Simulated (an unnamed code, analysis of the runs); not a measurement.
# A homologous series of junctions, from (GeH2)2 chain with amine ends, between Au (111) faces with adatoms, part 4 of 5

Wanted: G and thermopower along the series, and a fit against length.

unnamed code; DFT PBE, plane waves, PAW; relaxation of a junction, electrodes held but for their tips (the session's first sound run).

So far, conductance of the junction (G₀): step 3 (transmission, 86 atoms, molecule oligogermane 2, amine …) 0.0441; step 6 (89 atoms, molecule oligogermane 3, amine ends, units 3) 0.0219.

## (8) Relaxing the junction, 92 atoms, molecule oligogermane 4, amine ends, units 4

This step: DFT PBE, plane waves, PAW; relaxation of a junction, electrodes held but for their tips (unnamed code).

System of this step: (GeH2)4 chain with amine ends, between Au (111) faces with adatoms. The cell holds 92 atoms: 74 Au, 2 N, 4 Ge and 12 H. Cell: a = 8.825 Å, b = 8.825 Å, c = 32.994 Å, α = 90.0°, β = 90.0°, γ = 60.0°. Electrodes: Au (111) 3x3 face with an adatom; the apex atoms were set 11.715 Å apart; the free molecule is [NH2][GeH2][GeH2][GeH2][GeH2][NH2]. Regions: lower lead, 37 atoms (37 Au); bridge, 18 atoms (2 N, 4 Ge and 12 H); upper lead, 37 atoms (37 Au). The structure is stacked along c, and the current runs across the ab planes.

The bridge and the electrodes' tips relax, while 72 atoms stay at the lead's spacing, so that the ends still repeat as a lead.

File input.yaml:

```yaml
crystal:
  lattice:
    - [8.8246926292, 0.0, 0.0]
    - [4.4123463146, 7.6424079975, 0.0]
    - [0.0, 0.0, 32.9944802116]
  atoms:
    - { symbol: Au, position: [0.722222222, 0.722222222, 0.0] }
    - { symbol: Au, position: [0.722222222, 0.055555556, 0.0] }
    - { symbol: Au, position: [0.722222222, 0.388888889, 0.0] }
    - { symbol: Au, position: [0.055555556, 0.722222222, 0.0] }
    - { symbol: Au, position: [0.055555556, 0.055555556, 0.0] }
    - { symbol: Au, position: [0.055555556, 0.388888889, 0.0] }
    - { symbol: Au, position: [0.388888889, 0.722222222, 0.0] }
    - { symbol: Au, position: [0.388888889, 0.055555556, 0.0] }
    - { symbol: Au, position: [0.388888889, 0.388888889, 0.0] }
    - { symbol: Au, position: [0.833333333, 0.833333333, 0.072793301] }
    - { symbol: Au, position: [0.833333333, 0.166666667, 0.072793301] }
    - { symbol: Au, position: [0.833333333, 0.5, 0.072793301] }
    - { symbol: Au, position: [0.166666667, 0.833333333, 0.072793301] }
    - { symbol: Au, position: [0.166666667, 0.166666667, 0.072793301] }
    - { symbol: Au, position: [0.166666667, 0.5, 0.072793301] }
    - { symbol: Au, position: [0.5, 0.833333333, 0.072793301] }
    - { symbol: Au, position: [0.5, 0.166666667, 0.072793301] }
    - { symbol: Au, position: [0.5, 0.5, 0.072793301] }
    - { symbol: Au, position: [0.944444444, 0.944444444, 0.145586601] }
    - { symbol: Au, position: [0.944444444, 0.277777778, 0.145586601] }
    - { symbol: Au, position: [0.944444444, 0.611111111, 0.145586601] }
    - { symbol: Au, position: [0.277777778, 0.944444444, 0.145586601] }
    - { symbol: Au, position: [0.277777778, 0.277777778, 0.145586601] }
    - { symbol: Au, position: [0.277777778, 0.611111111, 0.145586601] }
    - { symbol: Au, position: [0.611111111, 0.944444444, 0.145586601] }
    - { symbol: Au, position: [0.611111111, 0.277777778, 0.145586601] }
    - { symbol: Au, position: [0.611111111, 0.611111111, 0.145586601] }
    - { symbol: Au, position: [0.055555556, 0.055555556, 0.218379902] }
    - { symbol: Au, position: [0.055555556, 0.388888889, 0.218379902] }
    - { symbol: Au, position: [0.055555556, 0.722222222, 0.218379902] }
[... 7 lines left out ...]
    - { symbol: "N", position: [0.430403402, 0.55708422, 0.350969586] }
    - { symbol: Ge, position: [0.622274631, 0.514910652, 0.382744123] }
    - { symbol: Ge, position: [0.53272325, 0.580556282, 0.45198967] }
    - { symbol: Ge, position: [0.7796376, 0.525653586, 0.492561742] }
    - { symbol: Ge, position: [0.689939667, 0.586155248, 0.561885592] }
    - { symbol: "N", position: [0.586274108, 0.45539054, 0.577044191] }
    - { symbol: H, position: [0.334883844, 0.687558215, 0.355766705] }
    - { symbol: H, position: [0.381327556, 0.480661655, 0.362951618] }
    - { symbol: H, position: [0.695742233, 0.632575355, 0.368198094] }
    - { symbol: H, position: [0.765927042, 0.319886138, 0.379057069] }
    - { symbol: H, position: [0.459453034, 0.462948062, 0.466708155] }
    - { symbol: H, position: [0.389411189, 0.775615287, 0.455872656] }
    - { symbol: H, position: [0.851596587, 0.645166878, 0.478451437] }
    - { symbol: H, position: [0.923509793, 0.331048654, 0.488150434] }
    - { symbol: H, position: [0.851491806, 0.536281069, 0.589050723] }
    - { symbol: H, position: [0.555553905, 0.78363756, 0.566705798] }
    - { symbol: H, position: [0.678133668, 0.32448802, 0.571327078] }
    - { symbol: H, position: [0.482345772, 0.489231377, 0.557067564] }
[... 29 lines left out ...]
    - { symbol: Au, position: [0.611111111, 0.944444444, 0.927206699] }
    - { symbol: Au, position: [0.611111111, 0.277777778, 0.927206699] }
    - { symbol: Au, position: [0.944444444, 0.611111111, 0.927206699] }
    - { symbol: Au, position: [0.944444444, 0.944444444, 0.927206699] }
    - { symbol: Au, position: [0.944444444, 0.277777778, 0.927206699] }
    - { symbol: Au, position: [0.277777778, 0.611111111, 0.927206699] }
    - { symbol: Au, position: [0.277777778, 0.944444444, 0.927206699] }
    - { symbol: Au, position: [0.277777778, 0.277777778, 0.927206699] }
kpoints:
  mp_grid: { grid: [2, 2, 1] }
scf:
  occupations: { method: fermi_dirac, width: 0.1 }
hamiltonian:
  xc: pbe
relax:
  constraints:
    - { sites: [0, 1, 2, 3, 4, 5, 6, 7, 8, 9, 10, 11, 12, 13, 14, 15, 16, 17, 18, 19, 20, 21, 22, 23, 24, 25, 26, 27, 28, 29, 30, 31, 32, 33, 34, 35, 56, 57, 58, 59, 60, 61, 62, 63, 64, 65, 66, 67, 68, 69, 70, 71, 72, 73, 74, 75, 76, 77, 78, 79, 80, 81, 82, 83, 84, 85, 86, 87, 88, 89, 90, 91] }
  f_tol: 0.05
  max_steps: 35
```

The run is started by

```console
dft run input.yaml --threads 16 --pin off --max-ram 61440MiB --backend cuda --events-out ev --progress --plain --runs-dir out --max-vram 78GiB
```

Numbers of over 12 decimals in the logs are rounded to 6 here.

The log of the run:

```text
[...]
Crystal: 92 atoms, lattice volume = 2225.210 Å³
Basis set: ecut = 420 eV, 43521 PW (Γ), exchange–correlation on 120×120×450 points (8 copies of the dense FFT grid, shifted against one another)
Bands: 891, of which v1, the nominal top of the filled ones, is band 742 counted from 1 (741 counted from 0)
Symmetry: 1 space group operations
[...]
k-points: 4
[...]
- { symbol: H, position: [0.872508, 0.662939, 0.486826] }
    - { symbol: H, position: [0.957094, 0.348967, 0.492757] }
    - { symbol: H, position: [0.856856, 0.510707, 0.601199] }
    - { symbol: H, position: [0.569089, 0.774906, 0.577709] }
    - { symbol: H, position: [0.670040, 0.323742, 0.577810] }
    - { symbol: H, position: [0.488124, 0.487831, 0.559600] }
[...]
- { symbol: Au, position: [0.944444, 0.277778, 0.927206699] }
    - { symbol: Au, position: [0.277777778, 0.611111, 0.927206699] }
    - { symbol: Au, position: [0.277778, 0.944444, 0.927206699] }
    - { symbol: Au, position: [0.277778, 0.277778, 0.927206699] }
```

The job ended after 19 s (1 × NVIDIA GB200 with 16 threads of Arm Neoverse V2, shared host; peak memory 1.9 GiB).

Relaxation path:

```tsv
step	energy less that of the first step (eV)	largest force component (eV/Å)
1	0.0000	1.2930
2	-0.2487	0.6231
3	-0.3101	0.2261
4	-0.3005	0.2466
5	-0.3220	0.0702
6	-0.3285	0.0293
7	-0.3301	0.0349
8	-0.3310	0.0425
9	-0.3319	0.0550
10	-0.3329	0.0254
11	-0.3329	0.0252
```

Relaxation step 4 was tried and not accepted.

The atoms that moved most (Å):

```tsv
atom	dx	dy	dz	length
H52	-0.066	-0.195	0.401	0.451
H51	0.375	0.137	0.152	0.428
H50	0.263	0.136	0.276	0.405
H53	0.081	-0.067	0.363	0.378
Ge41	0.276	0.095	0.216	0.363
Ge40	0.319	0.052	0.053	0.327
H48	0.283	0.110	0.071	0.312
Ge42	0.145	-0.024	0.268	0.305
```

The largest force component on a free atom ends at 0.025 eV/Å, under the limit of 0.05. The apex atoms end 11.85 Å apart, and their nearest bridge atoms lie at 2.24 Å (Au–N) and 2.23 Å (Au–N).

## (9) Transmission between the leads, 92 atoms, molecule oligogermane 4, amine ends, units 4

This step: DFT PBE, plane waves, PAW; transmission of a junction between electrodes (unnamed code).

The transmission is computed for this geometry in the same way.

input.yaml: that of step 8 with these lines changed.

```diff
@@ -37,20 +37,20 @@
 [... 7 lines left out ...]
-    - { symbol: "N", position: [0.430403402, 0.55708422, 0.350969586] }
-    - { symbol: Ge, position: [0.622274631, 0.514910652, 0.382744123] }
-    - { symbol: Ge, position: [0.53272325, 0.580556282, 0.45198967] }
-    - { symbol: Ge, position: [0.7796376, 0.525653586, 0.492561742] }
-    - { symbol: Ge, position: [0.689939667, 0.586155248, 0.561885592] }
-    - { symbol: "N", position: [0.586274108, 0.45539054, 0.577044191] }
-    - { symbol: H, position: [0.334883844, 0.687558215, 0.355766705] }
-    - { symbol: H, position: [0.381327556, 0.480661655, 0.362951618] }
-    - { symbol: H, position: [0.695742233, 0.632575355, 0.368198094] }
-    - { symbol: H, position: [0.765927042, 0.319886138, 0.379057069] }
-    - { symbol: H, position: [0.459453034, 0.462948062, 0.466708155] }
-    - { symbol: H, position: [0.389411189, 0.775615287, 0.455872656] }
-    - { symbol: H, position: [0.851596587, 0.645166878, 0.478451437] }
-    - { symbol: H, position: [0.923509793, 0.331048654, 0.488150434] }
-    - { symbol: H, position: [0.851491806, 0.536281069, 0.589050723] }
-    - { symbol: H, position: [0.555553905, 0.78363756, 0.566705798] }
-    - { symbol: H, position: [0.678133668, 0.32448802, 0.571327078] }
-    - { symbol: H, position: [0.482345772, 0.489231377, 0.557067564] }
+    - { symbol: "N", position: [0.4492844827, 0.5454287488, 0.3503574343] }
+    - { symbol: Ge, position: [0.6447091207, 0.5129784206, 0.3822455375] }
+    - { symbol: Ge, position: [0.5654667653, 0.5873512683, 0.4535868961] }
+    - { symbol: Ge, position: [0.8046645019, 0.5380610327, 0.4990998188] }
+    - { symbol: Ge, position: [0.7078791311, 0.5830726216, 0.5700079219] }
+    - { symbol: "N", position: [0.5874245654, 0.455934007, 0.5798059073] }
+    - { symbol: H, position: [0.3474886328, 0.6714171971, 0.351951846] }
+    - { symbol: H, position: [0.4023797968, 0.4664283527, 0.3599717226] }
+    - { symbol: H, position: [0.7048551563, 0.6311481192, 0.3622776841] }
+    - { symbol: H, position: [0.7804388582, 0.3181362264, 0.377014367] }
+    - { symbol: H, position: [0.4843562031, 0.477374501, 0.4688643002] }
+    - { symbol: H, position: [0.4183793095, 0.7808528659, 0.4562503532] }
+    - { symbol: H, position: [0.8725080137, 0.662939014, 0.4868258213] }
+    - { symbol: H, position: [0.9570937165, 0.3489669467, 0.4927570847] }
+    - { symbol: H, position: [0.8568556755, 0.5107071315, 0.6011985272] }
+    - { symbol: H, position: [0.5690888415, 0.7749064272, 0.5777088479] }
+    - { symbol: H, position: [0.6700399423, 0.3237424289, 0.577810335] }
+    - { symbol: H, position: [0.488124236, 0.4878306816, 0.5596003143] }
 [... 29 lines left out ...]
@@ -65,3 +65,3 @@
 kpoints:
-  mp_grid: { grid: [2, 2, 1] }
+  mp_grid: { grid: [4, 4, 1] }
 scf:
@@ -70,6 +70,7 @@
   xc: pbe
-relax:
-  constraints:
-    - { sites: [0, 1, 2, 3, 4, 5, 6, 7, 8, 9, 10, 11, 12, 13, 14, 15, 16, 17, 18, 19, 20, 21, 22, 23, 24, 25, 26, 27, 28, 29, 30, 31, 32, 33, 34, 35, 56, 57, 58, 59, 60, 61, 62, 63, 64, 65, 66, 67, 68, 69, 70, 71, 72, 73, 74, 75, 76, 77, 78, 79, 80, 81, 82, 83, 84, 85, 86, 87, 88, 89, 90, 91] }
-  f_tol: 0.05
-  max_steps: 35
+output:
+  transmission: { leads: [[83, 0]], e_range: [-0.7, 0.7], de: 0.035, kmesh: [4, 4] }
+  dos: { projected: true, e_range: [-5, 4] }
+  write_potential: true
+  write_density: true
+  volumetric_format: npy
```

Atom lines that are left out differ too.

The log of the run:

```text
[...]
Crystal: 92 atoms, lattice volume = 2225.210 Å³
Basis set: ecut = 420 eV, 43521 PW (Γ)
Bands: 891, of which v1, the nominal top of the filled ones, is band 742 counted from 1 (741 counted from 0)
Symmetry: 1 space group operations
[...]
k-points: 10 of 16 (time reversal used)
[...]
transmission: 450 of 500 steps passed
[...]
SCF converged after 9 iterations
[...]
--- Transmission ---
  basis      : 595 plane waves across, 50 finite elements along
  points     : 10, standing for a mesh of 4 x 4
  on the GPU : 10 of these points
[...]
filled         : 0.0 meV under the level at which it is neutral
    channels       : 7.687500e0 a spin
[...]
junction   : crystal 0 to crystal 0, -0.50 to 30.09 Å
    transmission   : 4.026010e-3 a spin
[...]
resistance     : 2.1192e0 Ω µm² beyond half of each lead's own
```

It took 3 min on 1 × NVIDIA GB200 with 16 threads; peak memory 19 GiB; 24 min of CPU time.

The conductance is 0.00411 G₀. The conductance is 0.19 times that of the last run that gave one. This chain holds gauche bonds, so it is not the stretched conformer. The lead's Hamiltonian steps by 26.1 meV, which the program calls too much for a lead. The largest term of the program's error estimate is 58 %, from band edges of the leads and from resonances.

## (10) Landauer integrals, 92 atoms

This step: Landauer integrals over the computed T(E), interpolated linearly between its energies (analysis of the runs above).

T(E) held rigid; rough near sharp steps of T(E). Conductance at 300 K against shift of the leads' level:

```tsv
shift of the leads' level (eV)	conductance at 300 K (G₀)
-0.350	0.00195
-0.300	0.00203
-0.250	0.00220
-0.200	0.00243
-0.150	0.00272
-0.100	0.00309
-0.050	0.00353
0.000	0.00411
0.050	0.00487
0.100	0.00596
0.150	0.00773
0.200	0.0102
0.250	0.0110
0.300	0.00929
0.350	0.00834
```

The thermopower is -23.9 μV/K. The Lorenz ratio is 1.05, where the Wiedemann-Franz law gives 1. These values rest on a semilocal level alignment and on the mesh across the current. Moving the level by up to 0.1 eV either way gives -34 to -19 μV/K.

## (11) Relaxing the junction, 95 atoms, molecule oligogermane 5, amine ends, units 5

This step: DFT PBE, plane waves, PAW; relaxation of a junction, electrodes held but for their tips (unnamed code).

System of this step: (GeH2)5 chain with amine ends, between Au (111) faces with adatoms. The cell holds 95 atoms: 74 Au, 2 N, 5 Ge and 14 H. Cell: a = 8.825 Å, b = 8.825 Å, c = 35.852 Å, α = 90.0°, β = 90.0°, γ = 60.0°. Electrodes: Au (111) 3x3 face with an adatom; the apex atoms were set 14.573 Å apart; the free molecule is [NH2][GeH2][GeH2][GeH2][GeH2][GeH2][NH2]. Regions: lower lead, 37 atoms (37 Au); bridge, 21 atoms (2 N, 5 Ge and 14 H); upper lead, 37 atoms (37 Au). The structure is stacked along c, and the current runs across the ab planes.

The bridge and the electrodes' tips relax, while 72 atoms stay at the lead's spacing, so that the ends still repeat as a lead.

File input.yaml:

```yaml
crystal:
  lattice:
    - [8.8246926292, 0.0, 0.0]
    - [4.4123463146, 7.6424079975, 0.0]
    - [0.0, 0.0, 35.8524437696]
  atoms:
    - { symbol: Au, position: [0.722222222, 0.722222222, 0.0] }
    - { symbol: Au, position: [0.722222222, 0.055555556, 0.0] }
    - { symbol: Au, position: [0.722222222, 0.388888889, 0.0] }
    - { symbol: Au, position: [0.055555556, 0.722222222, 0.0] }
    - { symbol: Au, position: [0.055555556, 0.055555556, 0.0] }
    - { symbol: Au, position: [0.055555556, 0.388888889, 0.0] }
    - { symbol: Au, position: [0.388888889, 0.722222222, 0.0] }
    - { symbol: Au, position: [0.388888889, 0.055555556, 0.0] }
    - { symbol: Au, position: [0.388888889, 0.388888889, 0.0] }
    - { symbol: Au, position: [0.833333333, 0.833333333, 0.066990611] }
    - { symbol: Au, position: [0.833333333, 0.166666667, 0.066990611] }
    - { symbol: Au, position: [0.833333333, 0.5, 0.066990611] }
    - { symbol: Au, position: [0.166666667, 0.833333333, 0.066990611] }
    - { symbol: Au, position: [0.166666667, 0.166666667, 0.066990611] }
    - { symbol: Au, position: [0.166666667, 0.5, 0.066990611] }
    - { symbol: Au, position: [0.5, 0.833333333, 0.066990611] }
    - { symbol: Au, position: [0.5, 0.166666667, 0.066990611] }
    - { symbol: Au, position: [0.5, 0.5, 0.066990611] }
    - { symbol: Au, position: [0.944444444, 0.944444444, 0.133981222] }
    - { symbol: Au, position: [0.944444444, 0.277777778, 0.133981222] }
    - { symbol: Au, position: [0.944444444, 0.611111111, 0.133981222] }
    - { symbol: Au, position: [0.277777778, 0.944444444, 0.133981222] }
    - { symbol: Au, position: [0.277777778, 0.277777778, 0.133981222] }
    - { symbol: Au, position: [0.277777778, 0.611111111, 0.133981222] }
    - { symbol: Au, position: [0.611111111, 0.944444444, 0.133981222] }
    - { symbol: Au, position: [0.611111111, 0.277777778, 0.133981222] }
    - { symbol: Au, position: [0.611111111, 0.611111111, 0.133981222] }
    - { symbol: Au, position: [0.055555556, 0.055555556, 0.200971833] }
    - { symbol: Au, position: [0.055555556, 0.388888889, 0.200971833] }
    - { symbol: Au, position: [0.055555556, 0.722222222, 0.200971833] }
[... 7 lines left out ...]
    - { symbol: "N", position: [0.364657704, 0.500000147, 0.315299922] }
    - { symbol: Ge, position: [0.486404151, 0.49999937, 0.357785125] }
    - { symbol: Ge, position: [0.329266555, 0.499999564, 0.412153398] }
    - { symbol: Ge, position: [0.486375505, 0.499998883, 0.466504695] }
    - { symbol: Ge, position: [0.329266928, 0.499998624, 0.520855988] }
    - { symbol: Ge, position: [0.486403936, 0.499999592, 0.575224271] }
    - { symbol: "N", position: [0.364658191, 0.499999047, 0.617709477] }
    - { symbol: H, position: [0.239657517, 0.609660428, 0.317260718] }
    - { symbol: H, position: [0.349316909, 0.390340402, 0.317260649] }
    - { symbol: H, position: [0.670484306, 0.334267386, 0.357912181] }
    - { symbol: H, position: [0.50475374, 0.665730536, 0.357912289] }
    - { symbol: H, position: [0.14521443, 0.665765717, 0.412181905] }
    - { symbol: H, position: [0.310979721, 0.334233908, 0.412181824] }
    - { symbol: H, position: [0.504674064, 0.665756755, 0.466504753] }
    - { symbol: H, position: [0.670431645, 0.334240625, 0.466504639] }
    - { symbol: H, position: [0.310981067, 0.334232425, 0.520827578] }
    - { symbol: H, position: [0.145214474, 0.665764292, 0.520827482] }
    - { symbol: H, position: [0.504752004, 0.665731646, 0.575097135] }
    - { symbol: H, position: [0.670484747, 0.334268494, 0.575097181] }
    - { symbol: H, position: [0.239657552, 0.609658644, 0.615748692] }
    - { symbol: H, position: [0.349318486, 0.390338642, 0.61574874] }
[... 29 lines left out ...]
    - { symbol: Au, position: [0.611111111, 0.944444444, 0.933009389] }
    - { symbol: Au, position: [0.611111111, 0.277777778, 0.933009389] }
    - { symbol: Au, position: [0.944444444, 0.611111111, 0.933009389] }
    - { symbol: Au, position: [0.944444444, 0.944444444, 0.933009389] }
    - { symbol: Au, position: [0.944444444, 0.277777778, 0.933009389] }
    - { symbol: Au, position: [0.277777778, 0.611111111, 0.933009389] }
    - { symbol: Au, position: [0.277777778, 0.944444444, 0.933009389] }
    - { symbol: Au, position: [0.277777778, 0.277777778, 0.933009389] }
kpoints:
  mp_grid: { grid: [2, 2, 1] }
scf:
  occupations: { method: fermi_dirac, width: 0.1 }
hamiltonian:
  xc: pbe
relax:
  constraints:
    - { sites: [0, 1, 2, 3, 4, 5, 6, 7, 8, 9, 10, 11, 12, 13, 14, 15, 16, 17, 18, 19, 20, 21, 22, 23, 24, 25, 26, 27, 28, 29, 30, 31, 32, 33, 34, 35, 59, 60, 61, 62, 63, 64, 65, 66, 67, 68, 69, 70, 71, 72, 73, 74, 75, 76, 77, 78, 79, 80, 81, 82, 83, 84, 85, 86, 87, 88, 89, 90, 91, 92, 93, 94] }
  f_tol: 0.05
  max_steps: 35
```

The log of the run:

```text
[...]
SCF 1 converged in 7 iterations: F = -995506.060882 eV  dr2 = 2.63e-5
[...]
relax step   2: F+E_penalty+E_count = -995506.31064288 eV  Δ(F+E_penalty+E_count) = -2.498e-1 eV  max|allowed force component| = 6.629e-1 eV/Å  Δτ_max = 0.1948 Å  (6 SCF iters, dr2 threshold 6.61e-5 eV, accepted)
[...]
relax step   5: F+E_penalty+E_count = -995506.40992806 eV  Δ(F+E_penalty+E_count) = -6.112e-3 eV  max|allowed force component| = 3.730e-2 eV/Å  Δτ_max = 0.0822 Å  (7 SCF iters, accepted)
[...]
- { symbol: Au, position: [0.277778, 0.277778, 0.732038] }
    - { symbol: Au, position: [0.277777778, 0.611111, 0.732038] }
    - { symbol: Au, position: [0.277778, 0.944444, 0.732038] }
    - { symbol: Au, position: [0.611111, 0.277778, 0.732038] }
    - { symbol: Au, position: [0.611111, 0.611111, 0.732038] }
    - { symbol: Au, position: [0.611111, 0.944444, 0.732038] }
[...]
- { symbol: Au, position: [0.944444, 0.277778, 0.933009] }
    - { symbol: Au, position: [0.277777778, 0.611111, 0.933009] }
    - { symbol: Au, position: [0.277778, 0.944444, 0.933009] }
    - { symbol: Au, position: [0.277778, 0.277778, 0.933009] }
```

Elapsed: 27 s, on 1 × NVIDIA GB200 with 16 threads; peak memory 2 GiB.

The steps of the relaxation:

```tsv
step	energy less that of the first step (eV)	largest force component (eV/Å)
1	0.0000	1.0285
2	-0.2498	0.6629
3	-0.3245	0.2752
4	-0.3429	0.0568
5	-0.3490	0.0373
6	-0.3521	0.2004
7	-0.3567	0.1037
8	-0.3615	0.0179
9	-0.3615	0.0180
10	-0.3664	0.0680
11	-0.3685	0.1457
12	-0.3697	0.1234
13	-0.3719	0.0490
14	-0.3719	0.0481
15	-0.3732	0.0674
16	-0.3740	0.0540
17	-0.3746	0.0254
```

The atoms that moved most (Å):

```tsv
atom	dx	dy	dz	length
H45	0.327	0.552	-0.441	0.779
H58	0.327	-0.552	0.441	0.779
H46	-0.157	0.663	-0.360	0.771
H57	-0.157	-0.663	0.360	0.771
H50	-0.504	0.421	-0.258	0.706
H54	-0.504	-0.421	0.258	0.706
Ge40	-0.380	0.305	-0.092	0.496
Ge42	-0.380	-0.305	0.092	0.496
```

The largest force component on a free atom ends at 0.025 eV/Å, under the limit of 0.05. The apex atoms end 14.75 Å apart, and their nearest bridge atoms lie at 2.23 Å (Au–N) and 2.23 Å (Au–N).

(Continued in part 5 of 5.)

[Logs are printed without paths, hosts, clocks, repeated set-up lines and the standing remarks that a program may print on its own settings, such as how far it seeks lower states.]

[Hosts, paths, dates, database ids (printed as entryN), source tags and the programs' standing remarks are cut or masked in the printed files.]
